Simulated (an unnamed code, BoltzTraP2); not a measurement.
# Band extrema and thermoelectric coefficients of LiAgH2 (invented, CuAu-ordered zincblende type)

Aim: where do the bands of LiAgH2 (invented, CuAu-ordered zincblende type) have their extrema, how heavy are electrons and holes, and what Seebeck coefficient follows?

Method: DFT LDA, scalar-relativistic, plane waves, PAW, in the unnamed code.

### Step 1. The structure

Symmetry: P-4m2, No. 115, tetragonal system. Conventional cell: a = 3.119 Å, b = 3.119 Å, c = 4.411 Å, α = 90.00°, β = 90.00°, γ = 90.00°. Li has 4 H at 1.91 Å nearest. Nearest to Ag lie 4 H at 1.91 Å. Nearest to H lie 2 Li at 1.91 Å and 2 Ag at 1.91 Å. Farther neighbours are not listed.

### Step 2. A first look on a coarse mesh

A cheap first run: it tells metal from semiconductor and sets the mesh and the occupations of what follows.

The input, input.yaml:

```yaml
crystal:
  lattice:
    - [3.11934, 0.0, 0.0]
    - [0.0, 3.11934, 0.0]
    - [0.0, 0.0, 4.41142]
  atoms:
    - { symbol: Li, position: [0.0, 0.0, 0.0] }
    - { symbol: Ag, position: [0.5, 0.5, 0.5] }
    - { symbol: H, position: [0.0, 0.5, 0.25] }
    - { symbol: H, position: [0.5, 0.0, 0.75] }
kpoints:
  mp_grid: { grid: [6, 6, 4] }
hamiltonian:
  xc: lda
scf:
  occupations: { method: gaussian, width: 0.1 }
output:
  forces: true
  stress: true
  eigenvalues: true
```

The run is started by

```bash
> dft run input.yaml --threads 2 --pin off --max-ram 5120MiB --backend cpu --events-out ev --progress --plain --runs-dir out
```

Numbers of over 12 decimals in the logs are rounded to 6 here.

The program printed:

```text
Engine: dft, aarch64-unknown-linux-gnu
Pseudopotentials: kind: paw
Pseudopotential: Li, paw, valence charge 3, recommended cutoff 420 eV (normal), Li.paw
Pseudopotential: Ag, paw, valence charge 19, recommended cutoff 420 eV (normal), Ag.paw
Pseudopotential: H, paw, valence charge 1, recommended cutoff 420 eV (normal), H.paw
Functional definition: SPW92
  exchange = slater_x
  correlation = pw_c
Crystal: 4 atoms, lattice volume = 42.924 Å³
Basis set: ecut = 420 eV, 855 PW (Γ)
Bands: 16, of which v1, the nominal top of the filled ones, is band 12 counted from 1 (11 counted from 0)
Symmetry: 8 space group operations
Space group: P-4m2 (ITA 115), of the structure as read, at distance tolerance 3.5e-5 Å
k-points: 30 of 144 (time reversal used)
Non-local potential: Li, projectors of the file, l = 0: 3, l = 1: 2, l = 2: 1
Non-local potential: Ag, projectors of the file, l = 0: 3, l = 1: 2, l = 2: 2, l = 3: 1
Non-local potential: H, projectors of the file, l = 0: 2, l = 1: 1
PAW form: soft (Blöchl's): semilocal exchange-correlation on the pseudo side does not see the compensation charge
PAW frozen core: Ag, regenerated for the run's functional, and the local potential with it (the file was generated under x = pbe(κ = 0.804, μ = 0.219515), c = pbe(β = 0.066725))
PAW one-centre angular grid: Li, 110 points (default); XC on 64 Gauss nodes
PAW one-centre angular grid: Ag, 590 points (default); XC on 64 Gauss nodes
PAW one-centre angular grid: H, 110 points (default); XC on 64 Gauss nodes
Initial density: superposition of atomic densities (neutral atoms: chi_scale 0, normalization atom), corrected by the library's trained network
Initial wavefunctions: pseudopotential atomic-orbital guess
Functional: x = slater, c = lda
SCF iter   1: F=—  HF=-7691.629069 eV  |F-HF|=—  |Δ(HF+E_count)|=         —  Δρ=1.37e-2  dr2=6.13e-2  ethr=1.77e-3  ⟨swp⟩=4.0  Hψ=2037  notcnv=0
preconditioner: auto → none  [insulator: Δε(μ)=0.857 eV  Ē_g=10.031 eV  σ=0.100 eV  W_gap=1.00  n_scr=14 (ndim 8)  ℏωp=21.2 eV  f_vac=0.000  D(μ)=0.00/eV (n_scr^D=0)  ε∞_Penn≈5.5]
SCF iter   2: F=—  HF=-7691.610510 eV  |F-HF|=—  |Δ(HF+E_count)|=   1.86e-2  Δρ=6.52e-3  dr2=1.52e-2  ethr=2.55e-4  ⟨swp⟩=2.2  Hψ=1032  notcnv=0
SCF iter   3: F=—  HF=-7691.606443 eV  |F-HF|=—  |Δ(HF+E_count)|=   4.07e-3  Δρ=2.89e-3  dr2=3.21e-3  ethr=6.32e-5  ⟨swp⟩=2.2  Hψ=780  notcnv=0
SCF iter   4: F=—  HF=-7691.605596 eV  |F-HF|=—  |Δ(HF+E_count)|=   8.47e-4  Δρ=1.23e-3  dr2=5.03e-4  ethr=1.34e-5  ⟨swp⟩=2.0  Hψ=712  notcnv=0
SCF iter   5: F=—  HF=-7691.605442 eV  |F-HF|=—  |Δ(HF+E_count)|=   1.54e-4  Δρ=2.82e-4  dr2=2.62e-5  ethr=2.10e-6  ⟨swp⟩=2.8  Hψ=738  notcnv=0
SCF iter   6: F=—  HF=-7691.605435 eV  |F-HF|=—  |Δ(HF+E_count)|=   7.14e-6  Δρ=3.46e-5  dr2=3.36e-7  ethr=1.09e-7  ⟨swp⟩=2.5  Hψ=708  notcnv=0
SCF iter   7: F=-7691.605435 eV  HF=-7691.605435 eV  |F-HF|=5.18e-11  |Δ(HF+E_count)|=   6.13e-8  Δρ=1.52e-6  dr2=4.05e-10  ethr=4.17e-10  ⟨swp⟩=4.8  Hψ=1829  notcnv=0
SCF 1 converged in 7 iterations: F = -7691.605435 eV  dr2 = 4.05e-10
  greatest PAW one-centre occupation: 1.002 electrons in one spin orbital (limit 2), on the Ag atom at site 1 (counted from 0), in its partial waves of l = 0
SCF converged after 7 iterations
Free energy (F): -7691.605435 eV
Harris-Foulkes:  -7691.605435 eV  (|F-HF|=5.18e-11)
Internal energy: -7691.605435 eV  (E = F + TS)
E sigma→0 (E₀):  -7691.605435 eV
Fermi energy:    6.713643 eV
--- Per-component energies (eV) ---
  E_band       = -496.657824
  E_kinetic    = 573.752871
  E_local      = -3503.453090  (includes V_loc(G=0)·N_el)
  E_nonlocal   = 56.075459
  E_hartree    = 1536.258928
  E_xc         = -211.111653
  E_vxc        = -270.391763  (∫ρ·V_xc dr)
  E_paw        = -3789.395096  (= ΣΔE_a)
  E_vpaw       = -425.157516  (= ΣTr[D̂ρ^β])
  E_aug_tail   = -0.001927  (compensation charges beyond the density's cutoff)
  E_ewald      = -2354.455735
  E_core_change = 0.724807  (= ΣΔE_core)
  E_smearing   = -0.000000  (= −TS)
  E_closure    = 0.000000  (closes the sum)
  Σ components = -7691.605435   (vs F -7691.605435, Δ=0.00e0)
--- Forces (eV/Å), atoms counted from 1 ---
  atom   1  Li     0.00000000     0.00000000     0.00000000
  atom   2  Ag     0.00000000     0.00000000     0.00000000
  atom   3  H      0.00000000     0.00000000     0.22153898
  atom   4  H      0.00000000     0.00000000    -0.22153898
  max |Σ_I F_I| component: 4.47e-19 eV/Å
--- Stress (GPa, compression-positive) ---
       -5.718056       0.000000      -0.000000
        0.000000      -5.718056       0.000000
       -0.000000       0.000000      -5.192088
  P = ⅓ Tr σ = -5.5427 GPa (-55.427 kbar)
--- Band table (eV; the first three rows and the last of 30) ---
  k-point 0: bands = [... 8 lower, 2.9838, 2.9838, 3.4238, 4.8666, 11.6129, 14.8558, 14.8558, 15.2103]
  k-point 1: bands = [... 8 lower, 2.9604, 2.9604, 3.4245, 3.9975, 12.3997, 14.8427, 15.4824, 15.4824]
  k-point 2: bands = [... 8 lower, 2.9373, 2.9373, 2.9602, 3.4253, 12.6858, 15.2113, 16.9735, 16.9735]
  k-point 29: bands = [... 8 lower, 3.1624, 3.7658, 6.1102, 6.1102, 10.9601, 10.9601, 11.1400, 11.5789]
```

It took 0.99 s on 2 threads of Arm Neoverse V2, shared host; peak memory 0.29 GiB; 1.8 s of CPU time.

A gap read on the k-mesh alone can miss the band edges.

This step gave:

* free energy: -7691.6054 eV
* pressure: -5.543 GPa
* energy per atom: -1922.9014 eV
* volume per atom: 10.73 Å³
* VBM k: 0.3333, 0.3333, 0.25
* CBM k: 0, -0.5, -0.5
* gap on the ground-state mesh: 0.9638 eV
* direct gap on the ground-state mesh: 2.443 eV

Force by atom:

```
atom  x (eV/Å)  y (eV/Å)  z (eV/Å)   size
 Li1     0.000     0.000     0.000  0.000
 Ag2     0.000     0.000     0.000  0.000
  H3     0.000     0.000     0.222  0.222
  H4     0.000     0.000    -0.222  0.222
```

The cell starts stretched (-5.5 GPa), and the mesh shows a gap of 0.96 eV.

### Step 3. Relaxing the structure

Band edges move by tens of meV for each per cent of volume, so cell and ions are relaxed before anything is read from the bands.

input.yaml, the sections that differ from step 2:

```yaml
kpoints:
  mp_grid: { grid: [10, 10, 6] }
scf:
  occupations: { method: gaussian, width: 0.02 }
relax:
  adjacent_minimum: "off"
  f_tol: 0.005
  max_steps: 80
  cell: { stress_tol: 0.05 }
# crystal, hamiltonian, output: as in step 2
```

The program printed:

```text
[...]
Crystal: 4 atoms, lattice volume = 42.924 Å³
Basis set: ecut = 420 eV, 855 PW (Γ)
Bands: 16, of which v1, the nominal top of the filled ones, is band 12 counted from 1 (11 counted from 0)
Symmetry: 8 space group operations
[...]
k-points: 84 of 600 (time reversal used)
[...]
SCF iter   1: F=—  HF=-7691.631167 eV  |F-HF|=—  |Δ(HF+E_count)|=         —  Δρ=1.37e-2  dr2=6.20e-2  ethr=1.77e-3  ⟨swp⟩=4.6  Hψ=5967  notcnv=0
[...]
SCF iter   7: F=-7691.607318 eV  HF=-7691.607318 eV  |F-HF|=6.91e-11  |Δ(HF+E_count)|=   7.49e-8  Δρ=1.62e-6  dr2=4.63e-10  ethr=4.17e-10  ⟨swp⟩=4.8  Hψ=5210  notcnv=0
SCF 1 converged in 7 iterations: F = -7691.607318 eV  dr2 = 4.63e-10
[...]
relax step   1: F+E_penalty+E_count = -7691.60731790 eV  Δ(F+E_penalty+E_count) = +0.000e0 eV  max|allowed force component| = 2.162e-1 eV/Å  Δτ_max = 0.0000 Å  P = -5.563 GPa  Ω = 42.924 Å³  (7 SCF iters, dr2 threshold 1.00e-7 eV, accepted)
Crystal: 4 atoms, lattice volume = 38.160 Å³
Basis set: ecut = 420 eV, 715 PW (Γ)
[...]
iter 1 solved again at ethr=7.44e-4 eV; its pass at ethr=3.10e-3 eV (dr2=1.79e-1 eV) is discarded
[...]
SCF iter   6: F=-7691.684918 eV  HF=-7691.684918 eV  |F-HF|=6.85e-8  |Δ(HF+E_count)|=   1.24e-7  Δρ=1.57e-5  dr2=1.14e-7  ethr=1.67e-9  ⟨swp⟩=5.0  Hψ=5659  notcnv=0
SCF 2 converged in 6 iterations: F = -7691.684918 eV  dr2 = 1.14e-7
relax step   2: F+E_penalty+E_count = -7691.68491782 eV  Δ(F+E_penalty+E_count) = -7.760e-2 eV  max|allowed force component| = 1.766e-1 eV/Å  Δτ_max = 0.0186 Å  P = +1.411 GPa  Ω = 38.160 Å³  energy of the carried Pulay correction = +2.704e-3 eV  (6 SCF iters, dr2 threshold 4.00e-7 eV, accepted)
Crystal: 4 atoms, lattice volume = 38.687 Å³
Basis set: ecut = 420 eV, 727 PW (Γ)
[...]
SCF iter   5: F=-7691.691269 eV  HF=-7691.691269 eV  |F-HF|=5.92e-9  |Δ(HF+E_count)|=   6.97e-7  Δρ=1.92e-5  dr2=4.82e-8  ethr=1.67e-9  ⟨swp⟩=3.1  Hψ=4849  notcnv=0
SCF 3 converged in 5 iterations: F = -7691.691269 eV  dr2 = 4.82e-8
relax step   3: F+E_penalty+E_count = -7691.69126859 eV  Δ(F+E_penalty+E_count) = -6.351e-3 eV  max|allowed force component| = 3.741e-3 eV/Å  Δτ_max = 0.0284 Å  P = -0.254 GPa  Ω = 38.687 Å³  energy of the carried Pulay correction = +2.390e-3 eV  (5 SCF iters, dr2 threshold 4.00e-7 eV, accepted)
[...]
relax step   4: F+E_penalty+E_count = -7691.69151166 eV  Δ(F+E_penalty+E_count) = -2.431e-4 eV  max|allowed force component| = 1.280e-4 eV/Å  Δτ_max = 0.0020 Å  P = -0.001 GPa  Ω = 38.516 Å³  energy of the carried Pulay correction = +2.491e-3 eV  (4 SCF iters, dr2 threshold 2.08e-7 eV, accepted)
[...]
relax step   5: F+E_penalty+E_count = -7691.68942694 eV  Δ(F+E_penalty+E_count) = +2.085e-3 eV  max|allowed force component| = 1.846e-4 eV/Å  Δτ_max = 0.0000 Å  P = -0.033 GPa  Ω = 38.516 Å³  stress off target by 5.14e-2 GPa  SCF on the basis re-selected at this cell (its energy is not comparable with the rows above)  (6 SCF iters)
[...]
relax step   6: F+E_penalty+E_count = -7691.68944988 eV  Δ(F+E_penalty+E_count) = -2.294e-5 eV  max|allowed force component| = 4.470e-4 eV/Å  Δτ_max = 0.0003 Å  P = +0.006 GPa  Ω = 38.492 Å³  energy of the carried Pulay correction = +1.484e-5 eV  (4 SCF iters, dr2 threshold 6.61e-9 eV, accepted)
[...]
SCF iter   4: F=-7691.689431 eV  HF=-7691.689431 eV  |F-HF|=9.09e-13  |Δ(HF+E_count)|=  1.80e-10  Δρ=1.28e-7  dr2=2.10e-12  ethr=1.00e-12  ⟨swp⟩=2.9  Hψ=5213  notcnv=0
SCF 7 converged in 4 iterations: F = -7691.689431 eV  dr2 = 2.10e-12
relax step   7: F+E_penalty+E_count = -7691.68943139 eV  Δ(F+E_penalty+E_count) = +1.849e-5 eV  max|allowed force component| = 4.489e-4 eV/Å  Δτ_max = 0.0000 Å  P = +0.006 GPa  Ω = 38.492 Å³  stress off target by 2.21e-2 GPa  SCF on the basis re-selected at this cell (its energy is not comparable with the rows above)  (4 SCF iters)
[...]
SCF converged after 4 iterations
Free energy (F): -7691.689431 eV
[...]
Internal energy: -7691.689431 eV  (E = F + TS)
E sigma→0 (E₀):  -7691.689431 eV
Fermi energy:    8.154066 eV
[...]
--- Forces (eV/Å), atoms counted from 1 ---
  atom   1  Li    -0.00000000     0.00000000     0.00000000
  atom   2  Ag    -0.00000000     0.00000000     0.00000000
  atom   3  H      0.00000000    -0.00000000    -0.00044890
  atom   4  H      0.00000000    -0.00000000     0.00044890
  max |Σ_I F_I| component: 7.63e-16 eV/Å
--- Stress (GPa, compression-positive) ---
       -0.002409      -0.000000      -0.000000
       -0.000000      -0.002409       0.000000
       -0.000000       0.000000       0.022119
  P = ⅓ Tr σ = 0.0058 GPa (0.058 kbar)
--- Band table (eV; the first three rows and the last of 84) ---
  k-point 0: bands = [... 8 lower, 4.0893, 4.0893, 4.6069, 5.9579, 13.3131, 16.5976, 16.5976, 17.0761]
  k-point 1: bands = [... 8 lower, 4.0747, 4.0747, 4.6074, 5.4976, 13.7764, 16.5934, 16.9067, 16.9067]
  k-point 2: bands = [... 8 lower, 4.0459, 4.0459, 4.5784, 4.6083, 14.2634, 16.8460, 17.7973, 17.7973]
  k-point 83: bands = [... 8 lower, 4.2960, 5.0270, 7.4799, 7.4799, 12.4210, 12.4210, 12.5637, 13.6479]
--- Relaxed structure (5 steps of the walk, 5 accepted, 2 SCFs on fresh bases) ---
  F+E_penalty+E_count = -7691.68943139 eV   max|allowed force component| = 4.489e-4 eV/Å   (the final SCF, on the basis selected at the relaxed cell)
  cell:  # Å, volume = 38.4921 Å³
    - [3.004781, 0.0, 0]
    - [0.0, 3.004781, 0.0]
    - [0, 0.0, 4.263298]
  atoms:
    - { symbol: Li, position: [0, 0.0, -1.996895025058762e-19] }
    - { symbol: Ag, position: [0.5, 0.5, 0.5] }
    - { symbol: H, position: [0, 0.5, 0.247274] }
    - { symbol: H, position: [0.5, 0.0, 0.752726] }
```

Run time: 17 s. Hardware: 2 threads; peak memory 0.37 GiB.

Step by step:

```
step  energy less that of the first step (eV)  largest force component (eV/Å)  pressure (GPa)  volume (Å³)
   1                                   0.0000                          0.2162           -5.56        42.92
   2                                  -0.0776                          0.1766            1.41        38.16
   3                                  -0.0840                          0.0037           -0.25        38.69
   4                                  -0.0842                          0.0001            0.00        38.52
  5*                                  -0.0821                          0.0002           -0.03        38.52
   6                                  -0.0821                          0.0004            0.01        38.49
  7*                                  -0.0821                          0.0004            0.01        38.49
```

Relaxation steps marked * repeat the geometry before them on a plane-wave basis chosen anew for their cell, so energy and pressure can jump there.

The run keeps the 8 symmetry operations that it works with, so distortions that break them were not tested.

```
conventional cell, symmetrised  before  after   change
                         a (Å)   3.119  3.005   -3.7 %
                         b (Å)   3.119  3.005   -3.7 %
                         c (Å)   4.411  4.263   -3.4 %
              volume (Å³/atom)   10.73   9.62  -10.3 %
```

The atoms that moved most (Å, as changes of fractional coordinates times the final cell):

```
atom     dx     dy      dz  length
  H4  0.000  0.000   0.012   0.012
  H3  0.000  0.000  -0.012   0.012
```

The relaxed structure:

```xyz
4
Lattice="3.0048 0.0000 0.0000 0.0000 3.0048 0.0000 0.0000 0.0000 4.2633" Properties=species:S:1:pos:R:3 pbc="T T T"
Li    0.0000    0.0000    0.0000
Ag    1.5024    1.5024    2.1316
H     0.0000    1.5024    1.0542
H     1.5024    0.0000    3.2091
```

Numbers from this step:

| Item | Value |
| --- | --- |
| free energy | -7691.6894 eV |
| pressure | 0.005767 GPa |
| energy per atom | -1922.9224 eV |
| volume per atom | 9.623 Å³ |
| VBM k | 0.3, 0.3, 0 |
| gap on the ground-state mesh | 0.8279 eV |
| direct gap on the ground-state mesh | 2.593 eV |

The relaxation ends with a largest force component of 4.5e-4 eV/Å and a pressure of 0.01 GPa.

### Step 4. Relaxing the structure

This relaxation starts from the cell in which the run before ended, with a plane-wave basis chosen for that cell.

input.yaml, the sections that differ from step 3:

```yaml
crystal:
  lattice:
    - [3.0047806582, 0.0, 0.0]
    - [0.0, 3.0047806582, 0.0]
    - [0.0, 0.0, 4.2632979333]
  atoms:
    - { symbol: Li, position: [0.0, 0.0, 0.0] }
    - { symbol: Ag, position: [0.5, 0.5, 0.5] }
    - { symbol: H, position: [0.0, 0.5, 0.2472738503] }
    - { symbol: H, position: [0.5, 0.0, 0.7527261497] }
# kpoints, hamiltonian, scf, output, relax: as in step 3
```

The program printed:

```text
[...]
Crystal: 4 atoms, lattice volume = 38.492 Å³
Basis set: ecut = 420 eV, 727 PW (Γ)
Bands: 16, of which v1, the nominal top of the filled ones, is band 12 counted from 1 (11 counted from 0)
Symmetry: 8 space group operations
[...]
k-points: 84 of 600 (time reversal used)
[...]
--- Relaxed structure (1 steps of the walk, 1 accepted, 1 SCFs on fresh bases) ---
[...]
cell:  # Å, volume = 38.4921 Å³
    - [3.0047806582, 0.0, 0.0]
    - [0.0, 3.0047806582, 0.0]
    - [0.0, 0.0, 4.2632979333]
  atoms:
    - { symbol: Li, position: [0.0, 0.0, 0.0] }
    - { symbol: Ag, position: [0.5, 0.5, 0.5] }
    - { symbol: H, position: [0.0, 0.5, 0.2472738503] }
    - { symbol: H, position: [0.5, 0.0, 0.7527261497] }
[key lines of the parts left out:]
SCF converged after 4 iterations
Free energy (F): -7691.689431 eV
Fermi energy:    8.154066 eV
P = ⅓ Tr σ = 0.0058 GPa (0.058 kbar)
```

Wall time 4.7 s (2 threads); peak memory 0.36 GiB.

Little changed from the start: no atom moved by 0.005 Å and no cell edge by 0.1 %.

This step gave:

- pressure: 0.005764 GPa

[end of part 1 of 4]

[Launcher and loader lines and one remark on files are left out of these logs.]

[Logs are printed without paths, hosts, clocks, repeated set-up lines and the standing remarks that a program may print on its own settings, such as how far it seeks lower states.]

[Hosts, paths, dates, database ids (printed as entryN), source tags and the programs' standing remarks are cut or masked in the printed files.]
